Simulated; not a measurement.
**What BiCl3 (model cell, started as ReO3 type) distorts into**

Aim: this structure of BiCl3 (model cell, started as ReO3 type) is to be tested for unstable modes, and one is followed downhill.

Method: DFT PBE, scalar-relativistic, plane waves, PAW.

The structure was built from a prototype and need not be the compound's stable phase.

### Step 1. Set-up

Symmetry: Pm-3m, No. 221, cubic system. The conventional cell has a = 5.445 Å, b = 5.445 Å, c = 5.445 Å, α = 90.00°, β = 90.00°, γ = 90.00°. Nearest to Bi lie 6 Cl at 2.72 Å. Nearest to Cl lie 2 Bi at 2.72 Å. Farther neighbours and most contacts between anions are not listed.

### Step 2. Phonons on a q mesh

The cell comes from relaxations at this level that are not shown. Stability and thermal properties need the whole zone. Linear response on a 2×2×2 q mesh gives force constants as far as a supercell of that size would, and the tensors from the zone-centre run are typed in so that the long-range dipole term is interpolated apart.

input.yaml reads:

```yaml
crystal:
  lattice:
    - [5.4453001121, 0.0, 0.0]
    - [0.0, 5.4453001121, 0.0]
    - [0.0, 0.0, 5.4453001121]
  atoms:
    - { symbol: Bi, position: [0.0, 0.0, 0.0] }
    - { symbol: Cl, position: [0.5, 0.0, 0.0] }
    - { symbol: Cl, position: [0.0, 0.5, 0.0] }
    - { symbol: Cl, position: [0.0, 0.0, 0.5] }
kpoints:
  mp_grid: { grid: [4, 4, 4] }
hamiltonian:
  xc: pbe
scf:
  occupations: { method: fixed }
output:
  eigenvalues: true
phonons:
  method: dfpt
  qmesh: [2, 2, 2]
  temperatures: { t_max: 1000, t_step: 50 }
  qpath:
    path:
      - [[0.0, 0.0, 0.0], [0.0, 0.5, 0.0], [0.5, 0.5, 0.0], [0.0, 0.0, 0.0], [0.5, 0.5, 0.5], [0.0, 0.5, 0.0]]
      - [[0.5, 0.5, 0.5], [0.5, 0.5, 0.0]]
    npoints: 10
  non_analytic_term:
    high_frequency_dielectric_tensor: [[5.2808, 0.0, 0.0], [0.0, 5.2808, 0.0], [0.0, 0.0, 5.2808]]
    born_effective_charges:
      - { species: Bi, tensor: [[6.6036, 0.0, 0.0], [0.0, 6.6036, 0.0], [0.0, 0.0, 6.6036]] }
      - { species: Cl, tensor: [[-5.8668, 0.0, 0.0], [0.0, -0.3684, 0.0], [0.0, 0.0, -0.3684]] }
      - { species: Cl, tensor: [[-0.3684, 0.0, 0.0], [0.0, -5.8668, 0.0], [0.0, 0.0, -0.3684]] }
      - { species: Cl, tensor: [[-0.3684, 0.0, 0.0], [0.0, -0.3684, 0.0], [0.0, 0.0, -5.8668]] }
    source: "zone-centre run at this cell"
```

Command:

```
$ dft run input.yaml --threads 4 --pin off --max-ram 7168MiB --backend cpu --events-out ev --progress --plain --runs-dir out
```

Numbers of over 12 decimals in the logs are rounded to 6 here.

Log:

```text
Engine: dft, aarch64-unknown-linux-gnu
Pseudopotentials: kind: paw
Pseudopotential: Bi, paw, valence charge 15, recommended cutoff 420 eV (normal), Bi.paw
Pseudopotential: Cl, paw, valence charge 7, recommended cutoff 420 eV (normal), Cl.paw
Functional definition: PBE
  parameter kappa = 0.804
  parameter beta = 0.066725
  exchange = pbe_x(kappa = kappa, mu = beta*pi^2/3)
  correlation = pbe_c(beta = beta)
Crystal: 4 atoms, lattice volume = 161.460 Å³
Basis set: ecut = 420 eV, 3119 PW (Γ), exchange–correlation on 80×80×80 points (8 copies of the dense FFT grid, shifted against one another)
Bands: 22, of which v1, the nominal top of the filled ones, is band 18 counted from 1 (17 counted from 0)
Symmetry: 48 space group operations
k-points: 10 of 64
Non-local potential: Bi, projectors of the file, l = 0: 2, l = 1: 2, l = 2: 2, l = 3: 2
Non-local potential: Cl, projectors of the file, l = 0: 2, l = 1: 2, l = 2: 2
PAW form: soft (Blöchl's): semilocal exchange-correlation on the pseudo side does not see the compensation charge
PAW one-centre angular grid: Bi, 590 points (default); XC on 64 Gauss nodes
PAW one-centre angular grid: Cl, 110 points (default); XC on 64 Gauss nodes
Initial density: superposition of atomic densities (neutral atoms: chi_scale 0, normalization atom), corrected by the library's trained network
Initial wavefunctions: pseudopotential atomic-orbital guess
Functional: x = pbe(κ = 0.804, μ = 0.219515), c = pbe(β = 0.066725)
SCF iter   1: F=—  HF=-15638.665288 eV  |F-HF|=—  |Δ(HF+E_count)|=         —  Δρ=1.53e-3  dr2=1.14e-2  ethr=1.77e-3  ⟨swp⟩=5.2  Hψ=973  notcnv=0  defer=15
preconditioner: auto → Resta (q_TF=auto, 2.125 Å⁻¹)  ε∞=3.2  [insulator: Δε(μ)=1.310 eV  Ē_g=10.083 eV  n_scr=26 (ndim 8)  ℏωp=14.9 eV  f_vac=0.301  ε∞_Penn≈3.2  vacuum switching on, ρ_ref=7.4e-3 e/Å³]
SCF iter   2: F=—  HF=-15638.665173 eV  |F-HF|=—  |Δ(HF+E_count)|=   1.15e-4  Δρ=7.32e-4  dr2=2.67e-3  ethr=3.15e-5  ⟨swp⟩=3.0  Hψ=458  notcnv=0  defer=15
SCF iter   3: F=—  HF=-15638.666407 eV  |F-HF|=—  |Δ(HF+E_count)|=   1.23e-3  Δρ=2.43e-4  dr2=2.75e-4  ethr=7.42e-6  ⟨swp⟩=2.8  Hψ=368  notcnv=0  defer=15
SCF iter   4: F=—  HF=-15638.666322 eV  |F-HF|=—  |Δ(HF+E_count)|=   8.45e-5  Δρ=7.19e-5  dr2=1.07e-5  ethr=7.64e-7  ⟨swp⟩=2.9  Hψ=401  notcnv=0  defer=15
SCF iter   5: F=—  HF=-15638.666315 eV  |F-HF|=—  |Δ(HF+E_count)|=   7.13e-6  Δρ=1.30e-5  dr2=4.73e-7  ethr=2.97e-8  ⟨swp⟩=2.3  Hψ=300  notcnv=0  defer=14
SCF iter   6: F=—  HF=-15638.666309 eV  |F-HF|=—  |Δ(HF+E_count)|=   6.11e-6  Δρ=2.97e-6  dr2=1.11e-8  ethr=1.31e-9  ⟨swp⟩=2.0  Hψ=395  notcnv=0  defer=12
SCF iter   7: F=—  HF=-15638.666309 eV  |F-HF|=—  |Δ(HF+E_count)|=   8.59e-9  Δρ=6.58e-7  dr2=7.05e-10  ethr=3.07e-11  ⟨swp⟩=2.0  Hψ=400  notcnv=0  defer=12
SCF iter   8: F=—  HF=-15638.666309 eV  |F-HF|=—  |Δ(HF+E_count)|=  1.53e-10  Δρ=1.09e-7  dr2=2.54e-11  ethr=1.96e-12  ⟨swp⟩=2.0  Hψ=400  notcnv=0  defer=12
SCF iter   9: F=-15638.666309 eV  HF=-15638.666309 eV  |F-HF|=7.28e-12  |Δ(HF+E_count)|=  1.09e-11  Δρ=9.01e-9  dr2=1.03e-13  ethr=1.00e-12  ⟨swp⟩=10.8  Hψ=1488  notcnv=0
SCF 1 converged in 9 iterations: F = -15638.666309 eV  dr2 = 1.03e-13
  greatest PAW one-centre occupation: 0.991 electrons in one spin orbital (limit 2), on the Bi atom at site 0 (counted from 0), in its partial waves of l = 2
NSCF: frozen V_eff on 10 k-points
NSCF: frozen V_eff on 27 k-points
DFPT response loops at q = (0, 0, 0) (fractional): preconditioner auto → none (the input reference at scf.mixing.eps_inf says where Resta's filter doesn't serve); β = 0.50; Broyden in place of MSR1
NSCF: frozen V_eff on 54 k-points
DFPT response loops at q = (0, 0, -0.5) (fractional): mixed as the last ones told, above
NSCF: frozen V_eff on 54 k-points
DFPT response loops at q = (0, -0.5, -0.5) (fractional): mixed as the last ones told, above
NSCF: frozen V_eff on 54 k-points
DFPT response loops at q = (-0.5, -0.5, -0.5) (fractional): mixed as the last ones told, above
SCF converged after 9 iterations
Free energy (F): -15638.666309 eV
Harris-Foulkes:  -15638.666309 eV  (|F-HF|=7.28e-12)
Internal energy: -15638.666309 eV  (E = F + TS)
E sigma→0 (E₀):  -15638.666309 eV
Fermi energy:    0.563927 eV
--- Per-component energies (eV) ---
  E_band       = -353.951448
  E_kinetic    = 780.755504
  E_local      = -3510.196349  (includes V_loc(G=0)·N_el)
  E_nonlocal   = 649.272444
  E_hartree    = 1255.864343
  E_xc         = -471.941842
  E_vxc        = -508.838624  (∫ρ·V_xc dr)
  E_paw        = -12640.508575  (= ΣΔE_a)
  E_vpaw       = -276.672971  (= ΣTr[D̂ρ^β])
  E_aug_tail   = -0.000144  (compensation charges beyond the density's cutoff)
  E_ewald      = -1701.911690
  E_smearing   = -0.000000  (= −TS)
  E_closure    = -0.000000  (closes the sum)
  Σ components = -15638.666309   (vs F -15638.666309, Δ=0.00e0)
--- Band table (eV; the first three rows and the last of 10) ---
  k-point 0: bands = [... 14 lower, -0.9445, -0.8968, -0.8968, -0.8968, 6.1039, 6.5240, 6.5240, 6.5240]
  k-point 1: bands = [... 14 lower, -0.9902, -0.9323, -0.9156, -0.9156, 4.7441, 6.1988, 6.1988, 6.5984]
  k-point 2: bands = [... 14 lower, -0.9672, -0.9448, -0.9160, -0.9160, 2.8725, 5.9900, 5.9900, 7.6647]
  k-point 9: bands = [... 14 lower, -0.4286, -0.4286, -0.4286, 0.5639, 1.8304, 1.8304, 1.8304, 7.4442]
--- Phonons (Γ-DFPT): 3 representative perturbations + reference (Σ response iterations 9) ---
  ASR residual: 3.503e-5 → 0.000e0 eV/Å²; symmetrization residual: 1.068e-5 eV/Å²
  ASR residual per site (eV/Å²): 2.51e-5 3.50e-5 3.50e-5 3.50e-5
  Γ frequencies (cm⁻¹): -96.94 -96.94 -96.94 0.00 0.00 0.00 2.59 2.59 2.59 39.40 39.40 39.40
--- Phonons (arbitrary-q DFPT): 4 irreducible q on the 2×2×2 mesh ---
  q = [0.0000, 0.0000, 0.0000] (star 1, of the zone-centre solve; hermiticity 1.35e-5, symmetrization 9.37e-12): -96.94 -96.94 -96.94 -0.00 0.00 0.00 2.59 2.59 2.59 39.40 39.40 39.40
  q = [0.0000, 0.0000, -0.5000] (star 3, 7 solved perturbations in 171 linear systems a pass and spin channel, the states on 27 of 64 k-point pairs; hermiticity 3.10e-6, symmetrization 8.28e-13): -93.86 -93.86 16.60 16.60 28.97 38.01 38.01 40.97 40.97 44.02 118.19 272.45
  q = [0.0000, -0.5000, -0.5000] (star 3, 7 solved perturbations in 171 linear systems a pass and spin channel, the states on 27 of 64 k-point pairs; hermiticity 2.58e-6, symmetrization 8.72e-14): -90.60 -42.84 36.47 36.47 40.26 40.26 40.36 75.37 117.14 117.14 213.81 285.33
  q = [-0.5000, -0.5000, -0.5000] (star 1, 3 solved perturbations in 63 linear systems a pass and spin channel, the states on 27 of 64 k-point pairs; hermiticity 2.78e-13, symmetrization 5.78e-13): -42.98 -42.98 -42.98 74.06 74.06 74.06 118.28 118.28 118.28 212.41 212.41 295.56
  sum rule: each row above includes the acoustic sum rule's correction from the zone centre's row sums; it moved no ω² by more than (0.52 cm⁻¹)²
  mesh force constants: q→R imaginary residual 5.36e-47; ASR residual 3.503e-5 → 0.000e0 eV/Å²; symmetrization residual 4.441e-15 eV/Å²
  interpolated dispersion: 63 rows × 12 modes
  density of states and harmonic sums: on the 12×12×12 q-mesh, interpolated from the force constants of a 2×2×2 supercell (with the dipole–dipole term of supplied tensors)
  largest difference from the sums on the solved wave vectors: F 1.61e-1 eV, S 1.61e-4 and C_V 3.23e-5 eV/K
  zero-point energy: 0.053069 eV/cell   skipped modes (ω ≤ 0): 221, of them read as no rigid motion or as one in doubt: 218 (2.628e0 modes/cell left out, lowest -96.94 cm⁻¹)   left out of the sums: 2.19e-1 of the cell's modes: C_V's classical limit lies that fraction below 3 k_B per atom; for a crystal, a wire or a layer, F and S can be off by more, and a phonons.interpolated_qmesh denser along its periods is the remedy for the sampling
```

Wall time 40 s (4 threads of Arm Neoverse V2, shared host); peak memory 0.72 GiB; 2.5 min of CPU time.

The column dr2 measures how far the density is from self-consistency, as an energy; F and HF (Harris–Foulkes) agree once it is small.

A gap read on the k-mesh alone can miss the band edges.

Numbers from this step:

```
gap on the k-mesh                                       : 1.266 eV
volume per atom                                         : 40.37 Å³
sum-rule residual before enforcement                    : 3.50e-5 eV/Å²
lowest frequency on the path                            : -96.94 cm⁻¹
point group                                             : m-3m
highest frequency on the path or at a solved wavevector : 295.6 cm⁻¹
highest optical mode at the zone centre (no LO-TO term) : 39.4 cm⁻¹
lowest optical zone-centre mode                         : -96.94 cm⁻¹
lowest mode on the q mesh (acoustic modes at Γ apart)   : -96.94 cm⁻¹
```

Frequencies (cm⁻¹) solved at each irreducible wavevector; negative means imaginary. Frequencies by wavevector, by row:

| q in reciprocal lattice units | star | mode 1 | mode 2 | mode 3 | mode 4 | mode 10 | mode 11 | mode 12 |
| --- | --- | --- | --- | --- | --- | --- | --- | --- |
| 0 0 0 | 1 | -96.9 | -96.9 | -96.9 | 0 | 39.4 | 39.4 | 39.4 |
| 0 0 -0.5 | 3 | -93.9 | -93.9 | 16.6 | 16.6 | 44 | 118.2 | 272.4 |
| 0 -0.5 -0.5 | 3 | -90.6 | -42.8 | 36.5 | 36.5 | 117.1 | 213.8 | 285.3 |
| -0.5 -0.5 -0.5 | 1 | -43 | -43 | -43 | 74.1 | 212.4 | 212.4 | 295.6 |

Interpolated from a 2×2×2 q mesh, with the LO-TO term (at Γ the limit along the path; where Γ stands inside the path, tables give the limit on arrival). Phonon branches along the path, in cm⁻¹:

| point | branch 1 | branch 2 | branch 3 | branch 4 | branch 9 | branch 10 | branch 11 | branch 12 |
| --- | --- | --- | --- | --- | --- | --- | --- | --- |
| Γ | -97 | -97 | 0 | 0 | 33 | 39 | 39 | 244 |
| halfway | -95 | -95 | 12 | 12 | 41 | 41 | 87 | 258 |
| X | -94 | -94 | 17 | 17 | 41 | 44 | 118 | 272 |
| halfway | -92 | -31 | 28 | 29 | 71 | 116 | 156 | 273 |
| M | -91 | -43 | 36 | 36 | 117 | 117 | 214 | 285 |
| halfway | -94 | -26 | 25 | 26 | 56 | 88 | 138 | 252 |
| Γ | -97 | -97 | 0 | 0 | 33 | 39 | 39 | 244 |
| halfway | -27 | -24 | -24 | 54 | 88 | 141 | 141 | 250 |
| R | -43 | -43 | -43 | 74 | 118 | 212 | 212 | 296 |
| halfway | -33 | -28 | -24 | 56 | 117 | 144 | 166 | 274 |
| X | -94 | -94 | 17 | 17 | 41 | 44 | 118 | 272 |
| jump to R | -43 | -43 | -43 | 74 | 118 | 212 | 212 | 296 |
| halfway | -43 | -31 | -31 | 65 | 118 | 153 | 213 | 286 |
| M | -91 | -43 | 36 | 36 | 117 | 117 | 214 | 285 |

Symmetry leaves 4 wavevectors to solve. The lowest mode among them, the acoustic zeros apart, lies at Γ and is imaginary, 96.9i cm⁻¹, so the energy falls along it.

### Step 3. The mode frozen in, largest atomic shift 0 Å

The mode followed lies at Γ with frequency 96.9i cm⁻¹ and is 3-fold degenerate, the softest among the wavevectors solved. At small amplitude the distorted cell has space group no. 99 by a symmetry search on the positions. The undistorted cell that holds it gives the zero of energy on the same k mesh.

input.yaml, the sections that differ from step 2:

```yaml
scf:
  occupations: { method: gaussian, width: 0.02 }
output:
  forces: true
  stress: true
  eigenvalues: true
# crystal, kpoints, hamiltonian: as in step 2
# phonons: removed
```

Log:

```text
[...]
Crystal: 4 atoms, lattice volume = 161.460 Å³
Basis set: ecut = 420 eV, 3119 PW (Γ), exchange–correlation on 80×80×80 points (8 copies of the dense FFT grid, shifted against one another)
Bands: 22, of which v1, the nominal top of the filled ones, is band 18 counted from 1 (17 counted from 0)
Symmetry: 48 space group operations
[...]
k-points: 10 of 64
[...]
--- Band table (eV; the first three rows and the last of 10) ---
  k-point 0: bands = [... 14 lower, -0.9445, -0.8968, -0.8968, -0.8968, 6.1039, 6.5240, 6.5240, 6.5240]
  k-point 1: bands = [... 14 lower, -0.9902, -0.9323, -0.9156, -0.9156, 4.7442, 6.1988, 6.1988, 6.5983]
  k-point 2: bands = [... 14 lower, -0.9672, -0.9448, -0.9160, -0.9160, 2.8725, 5.9900, 5.9900, 7.6647]
  k-point 9: bands = [... 14 lower, -0.4285, -0.4285, -0.4285, 0.5639, 1.8304, 1.8304, 1.8304, 7.4441]
[key lines of the parts left out:]
SCF converged after 6 iterations
Free energy (F): -15638.666309 eV
Fermi energy:    1.197019 eV
P = ⅓ Tr σ = -0.0074 GPa (-0.074 kbar)
```

Elapsed: 0.6 s, on 4 threads; peak memory 0.41 GiB.

Numbers from this step:

```yaml
pressure: -0.007399 GPa
gap_on_the_k_mesh: 1.267 eV
energy_from_the_undistorted_cell: 0 meV/atom
```

At this level the gap is 1.27 eV on the k-mesh of the self-consistent run, which can miss the band edges.

### Step 4. The mode frozen in, largest atomic shift 0.14 Å

The atoms are moved along the unstable eigenvector, the largest shift by 0.14 Å, with the cell fixed.

input.yaml reads:

```yaml
crystal:
  lattice:
    - [5.4453001121, 0.0, 0.0]
    - [0.0, 5.4453001121, 0.0]
    - [0.0, 0.0, 5.4453001121]
  atoms:
    - { symbol: Bi, position: [0.0, 0.0061201637, 0.0] }
    - { symbol: Cl, position: [0.5, -0.0051842886, 0.0] }
    - { symbol: Cl, position: [0.0, 0.474289755, 0.0] }
    - { symbol: Cl, position: [0.0, -0.0051842886, 0.5] }
kpoints:
  mp_grid: { grid: [4, 4, 4] }
hamiltonian:
  xc: pbe
scf:
  occupations: { method: gaussian, width: 0.02 }
output:
  forces: true
  stress: true
  eigenvalues: true
  write_density: true
  write_potential: true
  elf: true
  volumetric_format: npy
```

Log:

```text
[...]
Crystal: 4 atoms, lattice volume = 161.460 Å³
Basis set: ecut = 420 eV, 3119 PW (Γ), exchange–correlation on 80×80×80 points (8 copies of the dense FFT grid, shifted against one another)
Bands: 22, of which v1, the nominal top of the filled ones, is band 18 counted from 1 (17 counted from 0)
Symmetry: 8 space group operations
[...]
k-points: 18 of 64 (time reversal used)
[...]
--- Band table (eV; the first three rows and the last of 18) ---
  k-point 0: bands = [... 14 lower, -0.9308, -0.8837, -0.8837, -0.8672, 6.0943, 6.5407, 6.5407, 6.6627]
  k-point 1: bands = [... 14 lower, -0.9651, -0.9423, -0.9255, -0.8874, 4.7886, 6.2250, 6.3241, 6.5846]
  k-point 2: bands = [... 14 lower, -1.0168, -0.9583, -0.9348, -0.8488, 2.9263, 6.0207, 6.1124, 7.6466]
  k-point 17: bands = [... 14 lower, -0.4735, -0.4735, -0.3935, 0.5539, 1.9015, 1.9015, 2.0911, 7.4343]
[key lines of the parts left out:]
SCF converged after 6 iterations
Free energy (F): -15638.672477 eV
Fermi energy:    1.227603 eV
P = ⅓ Tr σ = 0.4114 GPa (4.114 kbar)
```

It took 1.7 s on 4 threads; peak memory 0.42 GiB.

Numbers from this step:

```
pressure                         : 0.4114 GPa
gap on the k-mesh                : 1.348 eV
energy from the undistorted cell : -1.542 meV/atom
```

The energy, extrapolated to zero smearing, is -1.54 meV/atom against the undistorted cell.

The run ends at a pressure of 0.41 GPa, with forces up to 0.071 eV/Å.

### Step 5. Energy along the mode, all amplitudes (two of the runs are shown above)

An imaginary frequency means negative curvature, so the energy should fall and then rise again as anharmonic terms take over.

This step gave:

| Item | Value |
| --- | --- |
| depth at the lowest point sampled | 1.542 meV/atom |
| largest atomic shift at that point | 0.14 Å |

Energy from the parent against largest atomic shift:

| largest atomic shift (Å) | energy from the parent (meV/atom) |
| --- | --- |
| 0.0000 | 0 |
| 0.0400 | -0.328 |
| 0.0800 | -1.09 |
| 0.1400 | -1.54 |
| 0.2200 | 4.94 |

Displacement at unit largest shift by atom:

| atom | x (Å) | y (Å) | z (Å) | size |
| --- | --- | --- | --- | --- |
| Bi1 | 0.00 | 0.24 | 0.00 | 0.24 |
| Cl2 | 0.00 | -0.20 | 0.00 | 0.20 |
| Cl3 | 0.00 | -1.00 | 0.00 | 1.00 |
| Cl4 | 0.00 | -0.20 | 0.00 | 0.20 |

The lowest of the steps tried is at 0.14 Å, 1.54 meV/atom below the parent; the bottom of the well need not coincide with a step.

(Continued in part 2 of 3.)

[Logs are printed without paths, hosts, clocks, repeated set-up lines and the standing remarks that a program may print on its own settings, such as how far it seeks lower states.]

[Hosts, paths, dates, database ids (printed as entryN), source tags and the programs' standing remarks are cut or masked in the printed files.]
